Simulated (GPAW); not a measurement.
## zinc-blende (ZnTe)₁₋ₓ(CdTe)ₓ at x = 0.875: the Te K absorption edge

Aim: the Te K edge in zinc-blende (ZnTe)₁₋ₓ(CdTe)ₓ at x = 0.875, one member of a composition series.

Main program and level: GPAW 26.7.0; X-ray absorption from dipole matrix elements to empty bands, plane-wave PAW PBE.

Most raw output is cut from this account.

**1. Starting point**

The cell holds 16 atoms: 1 Zn, 8 Te and 7 Cd. Cell: a = 9.099 Å, b = 9.099 Å, c = 9.099 Å, α = 60.0°, β = 60.0°, γ = 60.0°. 16-atom zinc-blende cell, 7 of 8 Zn sites taken by Cd at random, lattice constants typed for the ends and interpolated (Vegard).

**2. Relaxation**

Bond lengths around the absorber set the edge shape, so the atoms are relaxed before any spectrum.

Contents of relax.py:

```python
import numpy as np
from ase import Atoms
from ase.parallel import parprint, paropen
from gpaw import GPAW, PW, FermiDirac, Mixer, MixerDif, setup_paths
from ase.optimize import BFGS

atoms = Atoms('ZnTeCdTeCdTeCdTeCdTeCdTeCdTeCdTe',
    cell=[[0, 6.433875, 6.433875],
     [6.433875, 0, 6.433875],
     [6.433875, 6.433875, 0]],
    scaled_positions=[[0.999838, 0.999403, 0.99963],
     [0.125206, 0.124533, 0.123284],
     [0.000358, 0.999155, 0.501611],
     [0.125957, 0.1252, 0.624562],
     [0.001177, 0.502384, 0.998174],
     [0.126201, 0.62576, 0.124534],
     [0.99948, 0.500305, 0.501734],
     [0.125738, 0.627775, 0.622273],
     [0.499628, 0.003318, 0.997879],
     [0.626404, 0.126111, 0.123372],
     [0.502238, 0.997005, 0.501336],
     [0.627509, 0.127388, 0.623968],
     [0.500804, 0.500641, 0.997504],
     [0.625388, 0.624226, 0.123884],
     [0.497895, 0.499725, 0.49876],
     [0.626551, 0.623213, 0.623579]],
    pbc=True)
atoms.calc = GPAW(legacy_gpaw=True, mode=PW(400, force_complex_dtype=True), xc='PBE', setups={},
    kpts={'size': (3, 3, 3), 'gamma': True}, occupations=FermiDirac(0.08),
    charge=0, mixer=Mixer(0.1, 5, 50), maxiter=150,
    convergence={'density': 0.0001, 'eigenstates': 1e-6}, txt='relax.txt')
steps = []
opt = BFGS(atoms, logfile='-')
opt.attach(lambda: steps.append([atoms.get_potential_energy(), float(np.linalg.norm(atoms.get_forces(), axis=1).max())]))
done = opt.run(fmax=0.05, steps=30)
out = dict(done=bool(done), steps=steps, frac=atoms.get_scaled_positions().tolist())
import json
with paropen('out.json', 'w') as f:
    json.dump(out, f)
```

Run with:

```sh
$ OMP_NUM_THREADS=1 mpirun -n 4 gpaw python relax.py
```

Wall time 5.1 min (4 MPI ranks of AMD EPYC 7R13 (Zen 3), shared host); peak memory 0.43 GiB; 20 min of CPU time.

In 9 steps the energy fell by 177 meV (energies extrapolated to zero smearing) and the largest force to 0.044 eV/Å. Atom 4 (Te; the text counts from 1, the script from 0) is among those that moved most, by 0.12 Å.

**3. Ground state of the crystal**

A plain self-consistent run shows whether there is a gap, which decides the set-up of the core-hole run.

Contents of scf.py:

```python
import numpy as np
from ase import Atoms
from ase.parallel import parprint, paropen
from gpaw import GPAW, PW, FermiDirac, Mixer, MixerDif, setup_paths
from gpaw.test import gen
setup_paths.insert(0, '.')
gen('Te', name='nch1s', xcname='PBE', corehole=(1, 0, 0), write_xml=True)
from gpaw.mpi import world
world.barrier()

atoms = Atoms('ZnTeCdTeCdTeCdTeCdTeCdTeCdTeCdTe',
    cell=[[0, 6.433875, 6.433875],
     [6.433875, 0, 6.433875],
     [6.433875, 6.433875, 0]],
    scaled_positions=[[0.0002098, 0.0000048, 0.9993618],
     [0.1198065, 0.1206534, 0.1186357],
     [0.0026216, 0.0027665, 0.4974435],
     [0.1216177, 0.1195913, 0.6402886],
     [0.0021022, 0.4994144, 0.0008495],
     [0.120472, 0.6407847, 0.1196984],
     [0.001827, 0.498458, 0.4988017],
     [0.1249968, 0.6262752, 0.6242393],
     [0.4983961, 0.0028034, 0.0007171],
     [0.641028, 0.1199841, 0.1196776],
     [0.5007656, 0.0000858, 0.4988153],
     [0.6260486, 0.1257623, 0.6242556],
     [0.499512, 0.4989771, 0.9997641],
     [0.6256812, 0.626078, 0.1228662],
     [0.4996587, 0.5005148, 0.4973952],
     [0.625572, 0.6240572, 0.6234072]],
    pbc=True)
atoms.calc = calc = GPAW(legacy_gpaw=True, mode=PW(400, force_complex_dtype=True), xc='PBE', setups={1: 'nch1s'},
    kpts={'size': (2, 2, 2), 'gamma': True}, occupations=FermiDirac(0.05),
    charge=0, mixer=Mixer(0.1, 5, 50), maxiter=150,
    convergence={'density': 0.0001, 'eigenstates': 1e-6}, txt='scf.txt')
energy = atoms.get_potential_energy() + calc.get_reference_energy()
ef = calc.get_fermi_level()
out = dict(energy=energy, fermi=ef, forces=atoms.get_forces().tolist())
parprint(f'all-electron energy {energy:.4f} eV, Fermi level {ef:.4f} eV')
ev = np.array([[calc.get_eigenvalues(k, s) for k in range(len(calc.get_ibz_k_points()))] for s in range(calc.get_number_of_spins())])
out['homo'], out['lumo'], out['counts'] = ev[ev < ef].max(), ev[ev > ef].min(), sorted(set((ev < ef).sum((0, 2)).tolist()))
out['filled'] = (ev[:, 0] < ef).sum(1).tolist()
import json
with paropen('out.json', 'w') as f:
    json.dump(out, f)
```

Run with:

```sh
$ OMP_NUM_THREADS=1 mpirun -n 4 gpaw python scf.py
```

Elapsed: 41 s, on 4 MPI ranks; peak memory 0.41 GiB.

The mesh shows a gap of 0.76 eV. The excited electron is kept all the same, so that all members of the series, with or without a gap, are treated alike.

**4. Reference energy of the cell**

The photon energy needs a difference of total energies, so the cell and mesh of the coming hole run are first run without a hole.

scf.py, as its differences from that of step 3:

```diff
@@ -32,3 +32,3 @@
 atoms.calc = calc = GPAW(legacy_gpaw=True, mode=PW(400, force_complex_dtype=True), xc='PBE', setups={1: 'nch1s'},
-    kpts={'size': (2, 2, 2), 'gamma': True}, occupations=FermiDirac(0.05),
+    kpts={'size': (3, 3, 3), 'gamma': True}, occupations=FermiDirac(0.02),
     charge=0, mixer=Mixer(0.1, 5, 50), maxiter=150,
```

It took 64 s on 4 MPI ranks; peak memory 0.43 GiB; 4.3 min of CPU time.

Reference energy: -2592438.360 eV with the cores included.

**5. Spectrum with XCH, Te atom 2**

The holes are 9.1 Å apart. In GPAW the data set carries the hole's charge, so charge=0 means a charged cell and charge=-1 a neutral one. The excited electron is kept in the cell, where it fills the lowest empty states and screens the hole. After the field has converged, empty bands are computed with the density fixed and the dipole matrix elements are summed.

The absorber has 1 Zn at 2.67 Å and 3 Cd at 2.82 Å (distorted tetrahedral).

Contents of xas.py:

```python
import numpy as np
from ase import Atoms
from ase.parallel import parprint, paropen
from gpaw import GPAW, PW, FermiDirac, Mixer, MixerDif, setup_paths
from gpaw.test import gen
setup_paths.insert(0, '.')
gen('Te', name='fch1s', xcname='PBE', corehole=(1, 0, 1), write_xml=True)
from gpaw.mpi import world
world.barrier()

atoms = Atoms('ZnTeCdTeCdTeCdTeCdTeCdTeCdTeCdTe',
    cell=[[0, 6.433875, 6.433875],
     [6.433875, 0, 6.433875],
     [6.433875, 6.433875, 0]],
    scaled_positions=[[0.0002098, 0.0000048, 0.9993618],
     [0.1198065, 0.1206534, 0.1186357],
     [0.0026216, 0.0027665, 0.4974435],
     [0.1216177, 0.1195913, 0.6402886],
     [0.0021022, 0.4994144, 0.0008495],
     [0.120472, 0.6407847, 0.1196984],
     [0.001827, 0.498458, 0.4988017],
     [0.1249968, 0.6262752, 0.6242393],
     [0.4983961, 0.0028034, 0.0007171],
     [0.641028, 0.1199841, 0.1196776],
     [0.5007656, 0.0000858, 0.4988153],
     [0.6260486, 0.1257623, 0.6242556],
     [0.499512, 0.4989771, 0.9997641],
     [0.6256812, 0.626078, 0.1228662],
     [0.4996587, 0.5005148, 0.4973952],
     [0.625572, 0.6240572, 0.6234072]],
    pbc=True)
atoms.calc = calc = GPAW(legacy_gpaw=True, mode=PW(400, force_complex_dtype=True), xc='PBE', setups={1: 'fch1s'},
    kpts={'size': (3, 3, 3), 'gamma': True}, occupations=FermiDirac(0.04),
    charge=-1, mixer=Mixer(0.1, 5, 50), maxiter=150,
    convergence={'density': 0.0001, 'eigenstates': 1e-6}, txt='scf.txt')
energy = atoms.get_potential_energy() + calc.get_reference_energy()
ef = calc.get_fermi_level()
out = dict(energy=energy, fermi=ef, forces=atoms.get_forces().tolist())
parprint(f'all-electron energy {energy:.4f} eV, Fermi level {ef:.4f} eV')
ev = np.array([[calc.get_eigenvalues(k, s) for k in range(len(calc.get_ibz_k_points()))] for s in range(calc.get_number_of_spins())])
out['homo'], out['lumo'], out['counts'] = ev[ev < ef].max(), ev[ev > ef].min(), sorted(set((ev < ef).sum((0, 2)).tolist()))
out['filled'] = (ev[:, 0] < ef).sum(1).tolist()

from ase.units import Ha
from gpaw.xas import dipole_matrix_elements
nb = int(calc.get_number_of_electrons() / 2) + 271
top, nb = nb, nb + 8 + nb // 12
nscf = calc.fixed_density(kpts={'size': (3, 3, 3), 'gamma': True}, nbands=nb,
    convergence={'bands': top, 'eigenstates': 5e-3}, maxiter=60, txt='nscf.txt')
cell = atoms.cell.array
ops = [cell.T @ U.T @ np.linalg.inv(cell.T) for U in nscf.wfs.kd.symmetry.op_scc]
filled = [72]  # bands filled in the ground state, by spin
E = np.arange(-6, 30, 0.1)
fwhm = np.interp(E, [4, 25], [9.89, 9.89])
Y, X, zero, highest = 0, 0, 1e9, 1e9
for spin in range(nscf.get_number_of_spins()):
    wfs = nscf.wfs
    mine = wfs.bd.get_slice()  # this rank's bands
    A = dipole_matrix_elements(wfs.setups[1])
    eps = np.zeros((wfs.kd.nibzkpts, nb))
    d = np.zeros((3, A.shape[1], wfs.kd.nibzkpts, nb), complex)
    for kpt in wfs.kpt_u:
        if kpt.s == spin and 1 in kpt.P_ani:
            eps[kpt.k, mine] = kpt.eps_n * Ha
            d[:, :, kpt.k, mine] = (kpt.weight * wfs.nspins / 2) ** 0.5 * np.inner(A, kpt.P_ani[1])
    world.sum(eps)
    world.sum(d)
    T = np.einsum('amkn,bmkn->abkn', d, d.conj()).real
    T = sum(np.einsum('ai,ijkn,bj->abkn', R, T, R) for R in ops) / len(ops)
    empty = np.ones_like(eps, bool) & (np.arange(nb) >= filled[spin])
    zero, highest = min(zero, eps[empty].min()), min(highest, eps[:, top - 1].min())
    lines = [(eps, T, empty)] if spin == 0 else lines + [(eps, T, empty)]
for eps, T, empty in lines:
    f = np.einsum('aakn->akn', T).reshape(3, -1)
    x = eps.ravel() - zero
    w = np.interp(x, E, fwhm) / 2.35482
    g = np.exp(-0.5 * ((E[:, None] - x) / w) ** 2) / (w * (2 * np.pi) ** 0.5)
    Y = Y + (f * empty.ravel()) @ g.T
    X = X + (f * ~empty.ravel()) @ g.T
out.update(E=E.round(2).tolist(), xas=Y.tolist(), xes=X.tolist(), zero=zero, valid=highest - zero, nk=len(eps), nb=nb)
for i in range(0, len(E), 10):
    parprint(f'{E[i]:7.2f}', *(f'{v:10.3e}' for v in Y[:, i]))
import json
with paropen('out.json', 'w') as f:
    json.dump(out, f)
```

Run with:

```sh
$ OMP_NUM_THREADS=1 mpirun -n 4 gpaw python xas.py
```

The job ended after 4.6 min (4 MPI ranks; peak memory 0.9 GiB; 19 min of CPU time).

The Te K spectrum, Te atom 2, excited-electron core hole (neutral cell) (energy from the bottom of the conduction band, which holds the excited electron; intensity scaled to a mean of 1 over the first 20 eV):

```
E (eV)  intensity
  -2.0       0.34
  -1.5       0.40
  -1.0       0.45
  -0.5       0.51
   0.0       0.57
   0.5       0.64
   1.0       0.70
   1.5       0.76
   2.0       0.82
   2.5       0.87
   3.0       0.92
   3.5       0.97
   4.0       1.01
   4.5       1.04
   5.0       1.06
   5.5       1.08
   6.0       1.10
   6.5       1.10
   7.0       1.11
   7.5       1.10
   8.0       1.10
   8.5       1.09
   9.0       1.08
   9.5       1.07
  10.0       1.06
  10.5       1.05
  11.0       1.04
  11.5       1.03
  12.0       1.02
  12.5       1.01
  13.0       1.01
  13.5       1.01
  14.0       1.01
  14.5       1.01
  15.0       1.01
  15.5       1.01
  16.0       1.02
  16.5       1.02
  17.0       1.03
  17.5       1.03
  18.0       1.03
  18.5       1.04
  19.0       1.04
  19.5       1.04
  20.0       1.04
  20.5       1.04
  21.0       1.04
  21.5       1.04
  22.0       1.04
  22.5       1.04
  23.0       1.04
  23.5       1.04
  24.0       1.04
  24.5       1.04
  25.0       1.04
  25.5       1.04
  26.0       1.05
  26.5       1.05
  27.0       1.05
  27.5       1.05
  28.0       1.04
  28.5       1.03
  29.0       1.02
  29.5       1.01
```

Main maxima below 24 eV (height): 7.0 eV (1.11). A K edge sees empty p states on the absorber.

The energy difference (zero at 31914 eV) isn't read as a photon energy: for so heavy an absorber the terms left out (the hole's spin, the functional's error) amount to tens of eV or more.

**6. Reference energy of the cell**

The absorbing element, whose data set is made anew, changes for the next run, so it gets a reference energy of its own.

scf.py, as its differences from that of step 4:

```diff
@@ -6,3 +6,3 @@
 setup_paths.insert(0, '.')
-gen('Te', name='nch1s', xcname='PBE', corehole=(1, 0, 0), write_xml=True)
+gen('Zn', name='nch1s', xcname='PBE', corehole=(1, 0, 0), write_xml=True)
 from gpaw.mpi import world
@@ -31,3 +31,3 @@
     pbc=True)
-atoms.calc = calc = GPAW(legacy_gpaw=True, mode=PW(400, force_complex_dtype=True), xc='PBE', setups={1: 'nch1s'},
+atoms.calc = calc = GPAW(legacy_gpaw=True, mode=PW(400, force_complex_dtype=True), xc='PBE', setups={0: 'nch1s'},
     kpts={'size': (3, 3, 3), 'gamma': True}, occupations=FermiDirac(0.02),
```

Run with:

```sh
$ OMP_NUM_THREADS=1 mpirun -n 4 gpaw python scf.py
```

Elapsed: 64 s, on 4 MPI ranks; peak memory 0.42 GiB; 4.2 min of CPU time.

Reference energy: -2592438.360 eV with the cores included.

**7. Spectrum with XCH, Zn atom 1**

The holes are 9.1 Å apart. The excited electron is kept in the cell, where it fills the lowest empty states and screens the hole. After the field has converged, empty bands are computed with the density fixed and the dipole matrix elements are summed.

The absorber has 4 Te at 2.67 Å (tetrahedral).

xas.py, as its differences from that of step 5:

```diff
@@ -6,3 +6,3 @@
 setup_paths.insert(0, '.')
-gen('Te', name='fch1s', xcname='PBE', corehole=(1, 0, 1), write_xml=True)
+gen('Zn', name='fch1s', xcname='PBE', corehole=(1, 0, 1), write_xml=True)
 from gpaw.mpi import world
@@ -31,3 +31,3 @@
     pbc=True)
-atoms.calc = calc = GPAW(legacy_gpaw=True, mode=PW(400, force_complex_dtype=True), xc='PBE', setups={1: 'fch1s'},
+atoms.calc = calc = GPAW(legacy_gpaw=True, mode=PW(400, force_complex_dtype=True), xc='PBE', setups={0: 'fch1s'},
     kpts={'size': (3, 3, 3), 'gamma': True}, occupations=FermiDirac(0.04),
@@ -53,3 +53,3 @@
 E = np.arange(-6, 30, 0.1)
-fwhm = np.interp(E, [4, 25], [9.89, 9.89])
+fwhm = np.interp(E, [4, 25], [1.67, 3.5])
 Y, X, zero, highest = 0, 0, 1e9, 1e9
@@ -58,3 +58,3 @@
     mine = wfs.bd.get_slice()  # this rank's bands
-    A = dipole_matrix_elements(wfs.setups[1])
+    A = dipole_matrix_elements(wfs.setups[0])
     eps = np.zeros((wfs.kd.nibzkpts, nb))
@@ -62,5 +62,5 @@
     for kpt in wfs.kpt_u:
-        if kpt.s == spin and 1 in kpt.P_ani:
+        if kpt.s == spin and 0 in kpt.P_ani:
             eps[kpt.k, mine] = kpt.eps_n * Ha
-            d[:, :, kpt.k, mine] = (kpt.weight * wfs.nspins / 2) ** 0.5 * np.inner(A, kpt.P_ani[1])
+            d[:, :, kpt.k, mine] = (kpt.weight * wfs.nspins / 2) ** 0.5 * np.inner(A, kpt.P_ani[0])
     world.sum(eps)
```

Run with:

```sh
$ OMP_NUM_THREADS=1 mpirun -n 4 gpaw python xas.py
```

Elapsed: 4.6 min, on 4 MPI ranks; peak memory 0.89 GiB; 18 min of CPU time.

The Zn K spectrum, Zn atom 1, excited-electron core hole (neutral cell) (energy from the bottom of the conduction band, which holds the excited electron; intensity scaled to a mean of 1 over the first 20 eV):

```
E (eV)  intensity
  -2.0       0.00
  -1.0       0.00
   0.0       0.03
   1.0       0.22
   2.0       0.72
   3.0       1.37
   4.0       1.85
   5.0       1.79
   6.0       1.27
   7.0       1.04
   8.0       1.02
   9.0       1.18
  10.0       1.29
  11.0       1.14
  12.0       0.86
  13.0       0.82
  14.0       0.83
  15.0       0.71
  16.0       0.70
  17.0       0.81
  18.0       0.88
  19.0       0.91
  20.0       0.92
  21.0       0.93
  22.0       0.90
  23.0       0.85
  24.0       0.87
  25.0       0.97
  26.0       1.05
  27.0       1.03
  28.0       0.93
  29.0       0.85
```

Main maxima below 29 eV (height): 4.4 eV (1.94), 10.0 eV (1.29), 13.6 eV (0.84), 20.8 eV (0.93) and 26.4 eV (1.05). 

The total-energy difference is 9692.15 eV. One term is added: -30.96 eV, since the hole is spin-paired here and a spin-polarised one costs that much less in the free atom (computed apart). The photon energy is then 9661.19 eV. The tabulated edge of the element is 9659 eV. The functional leaves an error of a few eV in such absolute values.

**8. Results**

```yaml
absorber_and_edge: Te K, atom 2 of the ground-state input (counted from 1)
surroundings: 1 Zn at 2.67 Å and 3 Cd at 2.82 Å (distorted tetrahedral)
highest_intensity_below_24_ev: 7.0 eV above the zero, height 1.11
```

**Reading.** The Te K edge of atom 2, with 1 Zn at 2.67 Å and 3 Cd at 2.82 Å (distorted tetrahedral), has its highest intensity of the first 24 eV at 7.0 eV above the zero, 1.1 times the mean level of the first 20 eV (Gaussian full width 9.89 eV). The script folds with a Gaussian, whereas the core hole's own line is a Lorentzian, so the onset is too steep and the first peak too high.

[Logs are printed without paths, hosts, clocks, repeated set-up lines and the standing remarks that a program may print on its own settings, such as how far it seeks lower states.]

[Hosts, paths, dates, database ids (printed as entryN), source tags and the programs' standing remarks are cut or masked in the printed files.]

[Lists of maxima count a maximum above −3 eV only where it reaches 4 % of the highest in the window and stands out from its surroundings by 2 % of it (1.5 % where it reaches 55 %); shoulders and weaker maxima are passed over, and of the rest the first, up to two pre-edge ones and the few strongest are named.]
